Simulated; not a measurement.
# What other settings do to the phonons of TlHg2 (built on the sites of a database entry of NaHg2)

Aim: a phonon run on TlHg2 (built on the sites of a database entry of NaHg2) at the usual settings, then tests of other inputs against it.

Program: an electronic-structure code. Level of theory: DFT PBEsol, scalar-relativistic, plane waves, PAW. Results are calculated unless marked as measured.

The structure was built from a prototype and need not be the compound's stable phase.

### Step 1. The structure

The structure is hexagonal, space group P6/mmm (No. 191). Conventional cell: a = 5.310 Å, b = 5.310 Å, c = 3.113 Å, α = 90.00°, β = 90.00°, γ = 120.00°. Nearest to Tl lie 2 Tl at 3.11 Å and 12 Hg at 3.44 Å. Hg has 5 Hg at 3.07 to 3.11 Å and 6 Tl at 3.44 Å nearest. Farther neighbours are not listed.

### Step 2. Modes at Γ

The cell comes from relaxations at this level that are not shown. The zone centre comes first: it holds the modes that light can see, as far as symmetry allows. No field response is asked, since the mesh shows no gap.

Contents of input.yaml:

```yaml
crystal:
  lattice:
    - [5.3096746926, -3.1993e-06, 0.0]
    - [-2.6548345756, 4.5983147693, 0.0]
    - [0.0, 0.0, 3.1129072841]
  atoms:
    - { symbol: Tl, position: [0.0, 0.0, 0.0] }
    - { symbol: Hg, position: [0.3333333333, 0.6666666667, 0.5] }
    - { symbol: Hg, position: [0.6666666667, 0.3333333333, 0.5] }
kpoints:
  mp_grid: { grid: [10, 10, 12] }
hamiltonian:
  xc: pbesol
scf:
  occupations: { method: methfessel_paxton, width: 0.15 }
output:
  eigenvalues: true
phonons:
  method: dfpt
```

Started as:

```sh
> dft run input.yaml --threads 8 --pin off --max-ram 14336MiB --backend cpu --events-out ev --progress --plain --runs-dir out
```

Numbers of over 12 decimals in the logs are rounded to 6 here.

The program printed:

```text
Engine: dft, aarch64-unknown-linux-gnu
Pseudopotentials: kind: paw
Pseudopotential: Tl, paw, valence charge 13, recommended cutoff 420 eV (normal), Tl.paw
Pseudopotential: Hg, paw, valence charge 20, recommended cutoff 420 eV (normal), Hg.paw
Functional definition: PBEsol
  exchange = pbesol_x
  correlation = pbesol_c
Crystal: 3 atoms, lattice volume = 76.003 Å³
Basis set: ecut = 420 eV, 1493 PW (Γ), exchange–correlation on 72×72×48 points (8 copies of the dense FFT grid, shifted against one another)
Bands: 32, of which v1, the nominal top of the filled ones, is band 27 counted from 1 (26 counted from 0)
Symmetry: 24 space group operations
k-points: 337 of 1200 (irreducible under 2 space group operations, time reversal used)
Non-local potential: Tl, projectors of the file, l = 0: 2, l = 1: 2, l = 2: 2, l = 3: 1
Non-local potential: Hg, projectors of the file, l = 0: 3, l = 1: 2, l = 2: 2, l = 3: 1
PAW form: soft (Blöchl's): semilocal exchange-correlation on the pseudo side does not see the compensation charge
PAW frozen core: Tl, regenerated for the run's functional, and the local potential with it (the file was generated under x = pbe(κ = 0.804, μ = 0.219515), c = pbe(β = 0.066725))
PAW frozen core: Hg, regenerated for the run's functional, and the local potential with it (the file was generated under x = pbe(κ = 0.804, μ = 0.219515), c = pbe(β = 0.066725))
PAW one-centre angular grid: Tl, 590 points (default); XC on 64 Gauss nodes
PAW one-centre angular grid: Hg, 590 points (default); XC on 64 Gauss nodes
Initial density: superposition of atomic densities (neutral atoms: chi_scale 0, normalization atom), corrected by the library's trained network
Initial wavefunctions: pseudopotential atomic-orbital guess
Functional: x = pbesol(κ = 0.804, μ = 0.123457), c = pbesol(β = 0.046)
SCF iter   1: F=—  HF=-38631.736782 eV  |F-HF|=—  |Δ(HF+E_count)|=         —  Δρ=3.02e-3  dr2=9.68e-3  ethr=1.77e-3  ⟨swp⟩=5.6  Hψ=39345  notcnv=0
preconditioner: auto → Kerker (q_TF=auto, 2.569 Å⁻¹)  [metal: Δε(μ)=0.024 eV  Ē_g=11.737 eV  σ=0.150 eV  W_gap=0.14  n_scr=26 (ndim 8)  ℏωp=25.9 eV  f_vac=0.000  D(μ)=0.95/eV (n_scr^D=6)]
SCF iter   2: F=—  HF=-38631.735782 eV  |F-HF|=—  |Δ(HF+E_count)|=   1.00e-3  S|Δr|=    0.00e0  Δρ=1.60e-3  dr2=2.90e-3  ethr=1.83e-5  ⟨swp⟩=2.5  Hψ=18991  notcnv=0
SCF iter   3: F=—  HF=-38631.734960 eV  |F-HF|=—  |Δ(HF+E_count)|=   8.22e-4  S|Δr|=    0.00e0  Δρ=4.98e-4  dr2=3.04e-4  ethr=5.48e-6  ⟨swp⟩=2.2  Hψ=15737  notcnv=0
SCF iter   4: F=—  HF=-38631.734896 eV  |F-HF|=—  |Δ(HF+E_count)|=   6.37e-5  S|Δr|=    0.00e0  Δρ=1.13e-4  dr2=2.45e-5  ethr=5.74e-7  ⟨swp⟩=2.7  Hψ=15929  notcnv=0
SCF iter   5: F=—  HF=-38631.734902 eV  |F-HF|=—  |Δ(HF+E_count)|=   5.91e-6  S|Δr|=    0.00e0  Δρ=5.26e-5  dr2=2.04e-6  ethr=4.63e-8  ⟨swp⟩=2.4  Hψ=15410  notcnv=0
SCF iter   6: F=—  HF=-38631.734902 eV  |F-HF|=—  |Δ(HF+E_count)|=   2.78e-7  S|Δr|=    0.00e0  Δρ=1.29e-5  dr2=2.21e-7  ethr=3.84e-9  ⟨swp⟩=2.1  Hψ=17785  notcnv=0
SCF iter   7: F=—  HF=-38631.734902 eV  |F-HF|=—  |Δ(HF+E_count)|=   2.66e-8  S|Δr|=    0.00e0  Δρ=4.50e-6  dr2=2.13e-8  ethr=4.17e-10  ⟨swp⟩=2.0  Hψ=12467  notcnv=0
SCF iter   8: F=—  HF=-38631.734902 eV  |F-HF|=—  |Δ(HF+E_count)|=   2.85e-9  S|Δr|=    0.00e0  Δρ=8.86e-7  dr2=4.96e-10  ethr=4.02e-11  ⟨swp⟩=2.0  Hψ=16750  notcnv=0
SCF iter   9: F=—  HF=-38631.734902 eV  |F-HF|=—  |Δ(HF+E_count)|=  8.73e-11  S|Δr|=    0.00e0  Δρ=1.66e-7  dr2=2.02e-11  ethr=1.00e-12  ⟨swp⟩=2.1  Hψ=17472  notcnv=0
SCF iter  10: F=-38631.734902 eV  HF=-38631.734902 eV  |F-HF|=0.00e0  |Δ(HF+E_count)|=    0.00e0  S|Δr|=    0.00e0  Δρ=2.63e-8  dr2=4.24e-13  ethr=1.00e-12  ⟨swp⟩=8.1  Hψ=51249  notcnv=0
SCF 1 converged in 10 iterations: F = -38631.734902 eV  dr2 = 4.24e-13
  greatest PAW one-centre occupation: 1.000 electrons in one spin orbital (limit 2), on the Hg atom at site 2 (counted from 0), in its partial waves of l = 0
DFPT response loops at Γ: preconditioner auto → Kerker (q_TF=auto, 2.569 Å⁻¹) (partly filled bands, converged f_vac=0.000); β = 1.00, the filter's whole step (`scf.mixing.beta` (0.50) is not read by the response loops under this deck's `scf.mixing.preconditioner`; to damp them name `kerker` or `kerker_dos`, under which they read `scf.mixing.beta`, and type it under 1.00, their step now; both keys bind the ground state too); Broyden in place of MSR1
SCF converged after 10 iterations
Stability not checked: this state was not tested for a lower state beside it, because cold or Methfessel-Paxton smearing, or corrected tetrahedra, fill the levels in a way that the test cannot read (fill_not_monotonic; see scf.lower_state_search)
Free energy (F): -38631.734902 eV
Harris-Foulkes:  -38631.734902 eV  (|F-HF|=0.00e0)
Internal energy: -38631.735686 eV  (E = F + TS)
E sigma→0 (E₀):  -38631.735098 eV
Entropy (-TS):   0.000785 eV (0.262 meV/atom)
Fermi energy:    13.143843 eV
--- Per-component energies (eV) ---
  E_band       = -808.001451
  E_kinetic    = 1542.516940
  E_local      = -6298.051063  (includes V_loc(G=0)·N_el)
  E_nonlocal   = 471.010545
  E_hartree    = 2652.722844
  E_xc         = -667.507694
  E_vxc        = -666.585527  (∫ρ·V_xc dr)
  E_paw        = -29618.868912  (= ΣΔE_a)
  E_vpaw       = -1162.339842  (= ΣTr[D̂ρ^β])
  E_aug_tail   = 0.001826  (compensation charges beyond the density's cutoff)
  E_ewald      = -6714.255740
  E_core_change = 0.695568  (= ΣΔE_core)
  E_smearing   = 0.000785  (= −TS)
  E_closure    = 0.000000  (closes the sum)
  Σ components = -38631.734902   (vs F -38631.734902, Δ=0.00e0)
--- Band table (eV; the first three rows and the last of 337) ---
  k-point 0: bands = [... 23 lower, 6.8769, 9.7065, 11.8639, 13.6250, 13.6250, 14.0697, 14.0697, 20.3365, ... 1 higher]
  k-point 1: bands = [... 23 lower, 6.8351, 9.7667, 11.9337, 13.7590, 13.7590, 14.2112, 14.2112, 19.2366, ... 1 higher]
  k-point 2: bands = [... 23 lower, 6.7256, 9.9554, 12.1573, 14.1479, 14.1479, 14.6090, 14.6090, 17.2454, ... 1 higher]
  k-point 336: bands = [... 23 lower, 6.8907, 7.7332, 8.5538, 13.5536, 15.1769, 18.3975, 19.9534, 20.7515, ... 1 higher]
--- Phonons (Γ-DFPT): 4 representative perturbations + reference, on 337 of 1200 k-points (Σ response iterations 12) ---
  k mesh reduced under 2 symmetry operations, with k and −k counted as one. Each operation leaves every solved perturbation unchanged. A smaller set is not used because it would not reduce the number of displacements times k-points to solve
  ASR residual: 1.606e-4 → 0.000e0 eV/Å²; symmetrization residual: 4.870e-4 eV/Å²
  ASR residual per site (eV/Å²): 1.61e-4 7.91e-5 7.91e-5
  Γ frequencies (cm⁻¹): -9.33 0.00 0.00 0.00 23.94 54.89 54.89 72.24 72.24
  non-analytic LO–TO correction: not included (Born effective charges unavailable; polar crystals: no LO–TO splitting at Γ)
```

Wall time 41 s (8 threads of Arm Neoverse V2, shared host); peak memory 2.1 GiB.

Numbers from this step:

```
volume per atom                                         : 25.33 Å³
gap on the k-mesh                                       : 0 eV
sum-rule residual before enforcement                    : 1.61e-4 eV/Å²
point group                                             : 6/mmm
highest optical mode at the zone centre (no LO-TO term) : 72.24 cm⁻¹
lowest optical zone-centre mode                         : -9.33 cm⁻¹
```

Patterns of degenerate modes are one choice out of their space. The modes at Γ (shares of kinetic energy by element, %) (negative means imaginary):

```tsv
mode	frequency (cm⁻¹)	symmetry	Tl %	Hg %
1	-9.3	B1g	0	100
2	0.0	acoustic	34	66
3	0.0	acoustic	34	66
4	0.0	acoustic	34	66
5	23.9	A2u	66	34
6	54.9	E1u	66	34
7	54.9	E1u	66	34
8	72.2	E2g	0	100
9	72.2	E2g	0	100
```

Displacements in mode 5 (23.9 cm⁻¹), the largest set to 1:
```
Tl1  0.00  0.00  1.00
Hg2  0.00  0.00 -0.51
Hg3  0.00  0.00 -0.51
```

Displacements in mode 8 (72.2 cm⁻¹), the largest set to 1:
```
Tl1  0.00  0.00  0.00
Hg2 -0.14 -1.00  0.00
Hg3  0.14  1.00  0.00
```

Before it was imposed, the acoustic sum rule was missed by 1.6e-4 eV/Å². Small misses are needed for a sound result but don't prove that mesh and cutoff are converged. The lowest optical mode is slightly imaginary, 9.3i cm⁻¹, too near zero to call.

### Step 3. Phonons on a q mesh

Stability and thermal properties need the whole zone. Linear response on a 2×2×4 q mesh gives force constants as far as a supercell of that size would.

Changes to input.yaml since step 2:

```diff
@@ -19 +19,9 @@
   method: dfpt
+  qmesh: [2, 2, 4]
+  temperatures: { t_max: 1000, t_step: 50 }
+  qpath:
+    path:
+      - [[0.0, 0.0, 0.0], [0.5, 0.0, 0.0], [0.33333333, 0.33333333, 0.0], [0.0, 0.0, 0.0], [0.0, 0.0, 0.5], [0.5, 0.0, 0.5], [0.33333333, 0.33333333, 0.5], [0.0, 0.0, 0.5]]
+      - [[0.5, 0.0, 0.5], [0.5, 0.0, 0.0]]
+      - [[0.33333333, 0.33333333, 0.5], [0.33333333, 0.33333333, 0.0]]
+    npoints: 10
```

The program printed:

```text
[...]
Crystal: 3 atoms, lattice volume = 76.003 Å³
Basis set: ecut = 420 eV, 1493 PW (Γ), exchange–correlation on 72×72×48 points (8 copies of the dense FFT grid, shifted against one another)
Bands: 32, of which v1, the nominal top of the filled ones, is band 27 counted from 1 (26 counted from 0)
Symmetry: 24 space group operations
k-points: 98 of 1200
[...]
SCF iter   1: F=—  HF=-38631.736795 eV  |F-HF|=—  |Δ(HF+E_count)|=         —  Δρ=3.02e-3  dr2=9.68e-3  ethr=1.77e-3  ⟨swp⟩=5.7  Hψ=11470  notcnv=0
[...]
SCF iter  10: F=-38631.734902 eV  HF=-38631.734902 eV  |F-HF|=1.46e-11  |Δ(HF+E_count)|=  2.18e-11  S|Δr|=    0.00e0  Δρ=2.66e-8  dr2=4.41e-13  ethr=1.00e-12  ⟨swp⟩=8.0  Hψ=14644  notcnv=0
SCF 1 converged in 10 iterations: F = -38631.734902 eV  dr2 = 4.41e-13
[...]
phonons: the bands overlap, so this run is a metal and interpolates without the dipole-dipole term. If the crystal is really an insulator or semiconductor, its LO-TO splitting is missing
NSCF: frozen V_eff on 98 k-points
WARN: eigensolver did not converge (k=1): 1 band(s) unlocked after 20 sweeps at ethr=1.65e-12 eV (storage-precision floor; scheduled 1.00e-12 eV) (lowest unlocked band 31, counted from 0; max residual 2.08e-4 eV among the unlocked bands, 2.08e-4 eV over every band; other slots of this pass that fall short are told together in one closing line; warning suppressed until the next SCF loop or pass starts)
WARN: eigensolver did not converge in 5 slots of this pass, the one above among them; of largest residual over every band (k=8): 1 band(s) unlocked (lowest unlocked band 31, counted from 0; max residual 2.48e-4 eV among the unlocked bands, 2.48e-4 eV over every band); of lowest unlocked band (k=1): band 31
[...]
DFPT response loops at q = (0, 0, 0) (fractional): preconditioner auto → Kerker (q_TF=auto, 2.569 Å⁻¹) (partly filled bands, converged f_vac=0.000); β = 1.00, the filter's whole step (`scf.mixing.beta` (0.50) is not read by the response loops under this deck's `scf.mixing.preconditioner`; to damp them name `kerker` or `kerker_dos`, under which they read `scf.mixing.beta`, and type it under 1.00, their step now; both keys bind the ground state too); Broyden in place of MSR1
[...]
SCF converged after 10 iterations
[...]
Free energy (F): -38631.734902 eV
[...]
Internal energy: -38631.735686 eV  (E = F + TS)
E sigma→0 (E₀):  -38631.735098 eV
Entropy (-TS):   0.000785 eV (0.262 meV/atom)
Fermi energy:    13.143843 eV
[...]
--- Band table (eV; the first three rows and the last of 98) ---
  k-point 0: bands = [... 23 lower, 6.8769, 9.7065, 11.8639, 13.6250, 13.6250, 14.0697, 14.0697, 20.3365, ... 1 higher]
  k-point 1: bands = [... 23 lower, 6.8351, 9.7667, 11.9337, 13.7590, 13.7590, 14.2112, 14.2112, 19.2366, ... 1 higher]
  k-point 2: bands = [... 23 lower, 6.7256, 9.9554, 12.1573, 14.1479, 14.1479, 14.6090, 14.6090, 17.2454, ... 1 higher]
  k-point 97: bands = [... 23 lower, 9.5853, 10.7556, 11.5461, 11.5899, 12.5367, 13.1777, 18.4057, 18.8846, ... 1 higher]
--- Phonons (Γ-DFPT): 4 representative perturbations + reference (Σ response iterations 12) ---
  ASR residual: 1.904e-4 → 0.000e0 eV/Å²; symmetrization residual: 1.465e-4 eV/Å²
  ASR residual per site (eV/Å²): 1.90e-4 8.91e-5 8.91e-5
  Γ frequencies (cm⁻¹): -9.32 0.00 0.00 0.00 23.94 54.89 54.89 72.24 72.24
--- Phonons (arbitrary-q DFPT): 6 irreducible q on the 2×2×4 mesh ---
  q = [0.0000, 0.0000, 0.0000] (star 1, of the zone-centre solve; hermiticity 1.27e-4, symmetrization 4.04e-6): -9.32 -0.00 0.00 0.00 23.94 54.89 54.89 72.24 72.24
  q = [0.0000, 0.0000, 0.2500] (star 2, 4 solved perturbations in 1584 linear systems a pass and spin channel, the states on 624 of 1200 k-point pairs; hermiticity 4.70e-5, symmetrization 2.56e-6): 15.40 15.40 37.92 48.18 48.88 48.88 69.95 69.95 70.25
[...]
sum rule: each row above includes the acoustic sum rule's correction from the zone centre's row sums; it moved no ω² by more than (0.50 cm⁻¹)²
  mesh force constants: q→R imaginary residual 7.02e-18; ASR residual 1.904e-4 → 0.000e0 eV/Å²; symmetrization residual 2.220e-15 eV/Å²
  interpolated dispersion: 93 rows × 9 modes
  density of states and harmonic sums: on the 14×14×20 q-mesh, interpolated from the force constants of a 2×2×4 supercell (no non-analytic term)
  largest difference from the sums on the solved wave vectors: F 1.20e-1 eV, S 1.47e-4 and C_V 2.73e-5 eV/K
  zero-point energy: 0.024971 eV/cell   skipped modes (ω ≤ 0): 44, of them read as no rigid motion or as one in doubt: 41 (1.224e-1 modes/cell left out, lowest -12.54 cm⁻¹)   left out of the sums: 1.37e-2 of the cell's modes: C_V's classical limit lies that fraction below 3 k_B per atom; for a crystal, a wire or a layer, F and S can be off by more, and a phonons.interpolated_qmesh denser along its periods is the remedy for the sampling
```

Elapsed: 4.4 min, on 8 threads; peak memory 3.2 GiB; 34 min of CPU time.

Numbers from this step:

- sum-rule residual before enforcement: 1.90e-4 eV/Å²
- lowest frequency on the path: -12.54 cm⁻¹
- highest frequency on the path or at a solved wavevector: 106.6 cm⁻¹
- lowest optical zone-centre mode: -9.32 cm⁻¹
- lowest mode on the q mesh (acoustic modes at Γ apart): -12.54 cm⁻¹

Frequencies (cm⁻¹) solved at each irreducible wavevector; negative means imaginary. Frequencies by wavevector, by row:

```tsv
q in reciprocal lattice units	star	mode 1	mode 2	mode 3	mode 4	mode 5	mode 6	mode 7	mode 8	mode 9
0 0 0	1	-9.3	0	0	0	23.9	54.9	54.9	72.2	72.2
0 0 0.25	2	15.4	15.4	37.9	48.2	48.9	48.9	70	70	70.2
0 0 -0.5	1	18	18	31.1	31.1	58.8	66.8	66.8	71.3	100.6
0 -0.5 0	3	8.8	12.7	19.1	26.1	27.2	28	56.9	64	83.6
0 -0.5 0.25	6	18.4	23.6	27	40.4	41.6	55.7	56.3	75.6	77.3
0 -0.5 -0.5	3	-12.5	14.3	28.2	39.1	53.8	65	69.5	73.7	105.5
```

Symmetry leaves 6 wavevectors to solve. The lowest mode among them, the acoustic zeros apart, lies at q = (0, -0.5, -0.5) and is imaginary, 12.5i cm⁻¹, so the energy falls along it.

(Part 1 of 2 ends here.)

[Logs are printed without paths, hosts, clocks, repeated set-up lines and the standing remarks that a program may print on its own settings, such as how far it seeks lower states.]

[Hosts, paths, dates, database ids (printed as entryN), source tags and the programs' standing remarks are cut or masked in the printed files.]
